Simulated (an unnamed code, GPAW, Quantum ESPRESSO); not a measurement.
# Effective band structure of Nb5W (W on 17 % of the Nb sites, one arrangement), part 2 of 7

How much of the parent's band structure survives the second element in Nb5W (W on 17 % of the Nb sites, one arrangement)? Spin–orbit coupling is left out of the bands unless a step names it.

unnamed code, Quantum ESPRESSO 7.5 and GPAW 26.7.0; DFT, PBE, plane-wave PAW, default files, scalar-relativistic (the session's first sound run).

So far. Step 2 (Effective bands): The largest force component on a free atom is 0.031 eV/Å, a little over the usual target of 0.03 eV/Å. At the Fermi level the DOS is 19.15 states/eV a cell, and on the broadened curves Nb 4d holds 72 % of the total there.

The structure was built from a prototype and need not be the compound's stable phase.

## 3. With r²SCAN

This step: DFT, r2SCAN, plane-wave PAW, default files, scalar-relativistic (unnamed code).

The run is repeated with r²SCAN on the same cell, to see how much the levels hang on the functional.

File input.yaml:

```yaml
crystal:
  lattice:
    - [-4.20875, 0.0, 4.20875]
    - [-4.20875, 0.0, -4.20875]
    - [-2.104375, -6.313125, 0.0]
  atoms:
    - { symbol: W, position: [0.3333333333, 0.8333333333, 0.6666666667] }
    - { symbol: Nb, position: [0.1643933185, 0.6643933185, 0.3426020996] }
    - { symbol: Nb, position: [0.0022733482, 0.5022733482, -0.0092687662] }
    - { symbol: Nb, position: [0.3333333333, 0.3333333333, 0.6666666667] }
    - { symbol: Nb, position: [0.1661235982, 0.1661235982, 0.3357181119] }
    - { symbol: Nb, position: [0.0005430685, 0.0005430685, -0.0023847785] }
    - { symbol: Nb, position: [0.8333333333, 0.8333333333, 0.6666666667] }
    - { symbol: Nb, position: [0.6661235982, 0.6661235982, 0.3357181119] }
    - { symbol: Nb, position: [0.5005430685, 0.5005430685, -0.0023847785] }
    - { symbol: W, position: [0.8333333333, 0.3333333333, 0.6666666667] }
    - { symbol: Nb, position: [0.6643933185, 0.1643933185, 0.3426020996] }
    - { symbol: Nb, position: [0.5022733482, 0.0022733482, -0.0092687662] }
kpoints:
  mp_grid: { grid: [6, 6, 6] }
scf:
  occupations: { method: fermi_dirac, width: 0.05 }
  n_extra_bands: 14
hamiltonian:
  xc: r2scan
  pseudopotentials: { kind: paw }
output:
  forces: true
  stress: true
  eigenstates:
    kpoints:
      - [0.0, 0.0, 0.0]
      - [0.0, 0.0, -0.15]
      - [0.0, 0.0, -0.3]
      - [0.0, 0.0, -0.45]
      - [0.0, 0.0, 0.4]
      - [0.0, 0.0, 0.25]
      # [... 33 more points ...]
      - [-0.25, -0.25, 0.375]
      - [-0.125, -0.125, 0.4375]
    e_range: [-9.0, 4.0]
    unfold: { supercell_matrix: [[2, 0, -2], [0, -2, 0], [-1, 1, -2]] }
```

Started as:

```console
> dft run input.yaml --threads 8 --pin off --max-ram 22528MiB --backend cpu --events-out ev --progress --plain --runs-dir out
```

Numbers of over 12 decimals in the logs are rounded to 6 here.

The program printed:

```text
[...]
Crystal: 12 atoms, lattice volume = 223.656 Å³
Basis set: ecut = 500 eV, 5659 PW (Γ), exchange–correlation on 180×180×200 points (64 copies of the dense FFT grid, shifted against one another)
Bands: 93, of which v1, the nominal top of the filled ones, is band 79 counted from 1 (78 counted from 0)
Symmetry: 8 space group operations
[...]
k-points: 68 of 216
[...]
SCF iter   1: F=—  HF=-66426.184305 eV  |F-HF|=—  |Δ(HF+E_count)|=         —  Δρ=1.27e-2  dr2=7.30e-1  dr2_τ=2.33e-1  ethr=1.77e-3  ⟨swp⟩=6.5  Hψ=24914  notcnv=0  defer=28
[...]
SCF iter   8: F=-66426.153150 eV  HF=-66426.153150 eV  |F-HF|=8.61e-9  |Δ(HF+E_count)|=   8.83e-8  Δρ=4.27e-6  dr2=3.01e-8  dr2_τ=1.38e-9  ethr=6.33e-11  ⟨swp⟩=7.3  Hψ=21611  notcnv=0
SCF 1 converged in 8 iterations: F = -66426.153150 eV  dr2 = 3.01e-8
[...]
NSCF: frozen V_eff on 41 k-points
SCF converged after 8 iterations
Free energy (F): -66426.153150 eV
[...]
Internal energy: -66426.013728 eV  (E = F + TS)
E sigma→0 (E₀):  -66426.083439 eV
Entropy (-TS):   -0.139422 eV (-11.618 meV/atom)
Fermi energy:    17.576711 eV
[...]
--- Forces (eV/Å), atoms counted from 1 ---
  atom   1  W     -0.00000000    -0.00000000     0.00000000
  atom   2  Nb     0.00122446    -0.05567844     0.00000000
  atom   3  Nb    -0.00122446     0.05567844    -0.00000000
  atom   4  Nb     0.00000000     0.00000000     0.00000000
  atom   5  Nb     0.00172244     0.04470326    -0.00000000
  atom   6  Nb    -0.00172244    -0.04470326     0.00000000
  atom   7  Nb     0.00000000     0.00000000     0.00000000
  atom   8  Nb     0.00172244     0.04470326    -0.00000000
  atom   9  Nb    -0.00172244    -0.04470326     0.00000000
  atom  10  W     -0.00000000    -0.00000000     0.00000000
  atom  11  Nb     0.00122446    -0.05567844     0.00000000
  atom  12  Nb    -0.00122446     0.05567844    -0.00000000
  max |Σ_I F_I| component: 6.94e-18 eV/Å
--- Stress (GPa, compression-positive) ---
       -3.446283       0.066679      -0.000000
        0.066679      -4.908342       0.000000
       -0.000000       0.000000      -2.895370
  P = ⅓ Tr σ = -3.7500 GPa (-37.500 kbar)
--- Band table (eV; the first three rows and the last of 68) ---
  k-point 0: bands = [... 75 lower, 17.5035, 17.5192, 17.5768, 17.5775, 17.6094, 17.6997, 17.9447, 17.9740, ... 10 higher]
  k-point 1: bands = [... 75 lower, 17.4408, 17.6256, 17.6551, 17.6708, 17.6727, 17.7731, 17.7763, 17.9232, ... 10 higher]
  k-point 2: bands = [... 75 lower, 17.4088, 17.6238, 17.6562, 17.7734, 17.7749, 17.9249, 17.9423, 17.9432, ... 10 higher]
  k-point 67: bands = [... 75 lower, 16.3742, 16.4241, 16.5185, 16.8205, 17.0471, 17.0540, 17.1121, 17.4916, ... 10 higher]
```

It took 37 s on 8 threads of Arm Neoverse V2, shared host; peak memory 2.5 GiB.

Numbers from this step:

```
free energy             : -66426.1532 eV
energy at zero smearing : -66426.0834 eV
smearing term TS        : 0.1394 eV
Fermi energy            : 17.58 eV
pressure                : -3.750 GPa
```

A(k,E), total over k along the path and E. Zero: Fermi level.

Ten even steps from '_' (0.00 eV⁻¹) to '@' (3.94 eV⁻¹), each cell a mean:
```
____====__..______::____::----______________......______::__
____++::::__________________::::______......----..__________
==##::....________..--______--****==**####++..::--__________
@@==__________________..__......**@@++__..####++..____::____
__::__________________..__::__::..__::--::....::....________
____::________________..--..--..______....______::::--..____
____....______________..==--..__________________....++..____
______::______________--..______________________..::..______
________::________::--::--________________________==..::____
________..________::..::__..____________________::..--::::__
________..--::::--::--____..____________________..____::::::
________::--::::--::______....____________....::________----
______..::::--==..__________..__________........________..==
______..________________________________........____________
____....____________________::__________..__________________
______________________________..______::____________________
____::________________________..______..____________________
__::__________________________..::__::______________________
--..____________________________::--..______________________
____________________________________________________________
____________________________________________________________
____________________________________________________________
```
Columns: k along the path (Å⁻¹) from 0 to 6.70 (not evenly spaced); rows upwards: E (eV) from -8.7 to 1.43.

Peaks of A(k,E) at the labelled points: for each region the eleven nearest the zero at most, each over 6 % of that point's highest, and the highest may be left out; weight and spread sum the levels within three half widths or 0.3 eV, so near peaks share levels. Peaks of the spectral function:

```tsv
point	weight on	E (eV)	A (1/eV)	weight near the peak	rms spread of levels (eV)
Γ	total	-7.1	3.836	0.965	0
Γ	total	0	9.513	2.818	0.037
Γ	total	0.38	0.972	0.132	0.043
X	total	-4.36	3.898	0.971	0.001
X	total	-3.68	3.963	0.987	0.01
U	total	-3.36	3.812	0.977	0.031
U	total	-2.56	3.89	0.974	0.009
U	total	0.24	2.054	0.987	0.104
U	total	0.44	2.349	0.984	0.102
K	total	-3.38	3.847	0.963	0.012
K	total	-2.7	1.352	0.994	0.108
K	total	-2.46	3.023	0.994	0.108
K	total	0.36	3.774	0.958	0.015
L	total	-4.7	1.517	0.372	0
L	total	-4.16	2.012	0.494	0
L	total	-3.66	0.555	0.126	0.039
L	total	-0.26	2.655	1.891	0.112
L	total	-0.08	4.77	1.864	0.1
L	total	1.02	2.387	0.989	0.085
L	total	1.18	2.339	0.989	0.085
W	total	-2.9	3.91	0.98	0
W	total	-1.74	1.266	0.258	0.043
W	total	-1.38	4.665	1.704	0.068
W	total	-1.28	4.06	1.704	0.068
```

Levels are drawn here with a half width of 0.08 eV, so heights of A(k,E) don't compare between steps with other widths.

(Continued in part 3 of 7.)

[Logs are printed without paths, hosts, clocks, repeated set-up lines and the standing remarks that a program may print on its own settings, such as how far it seeks lower states.]

[Hosts, paths, dates, database ids (printed as entryN), source tags and the programs' standing remarks are cut or masked in the printed files.]

[Maps of the electrostatic potential energy from the unnamed code leave out the sawtooth potential of an applied field or a dipole correction, so their vacuum need not be flat; work functions include it.]
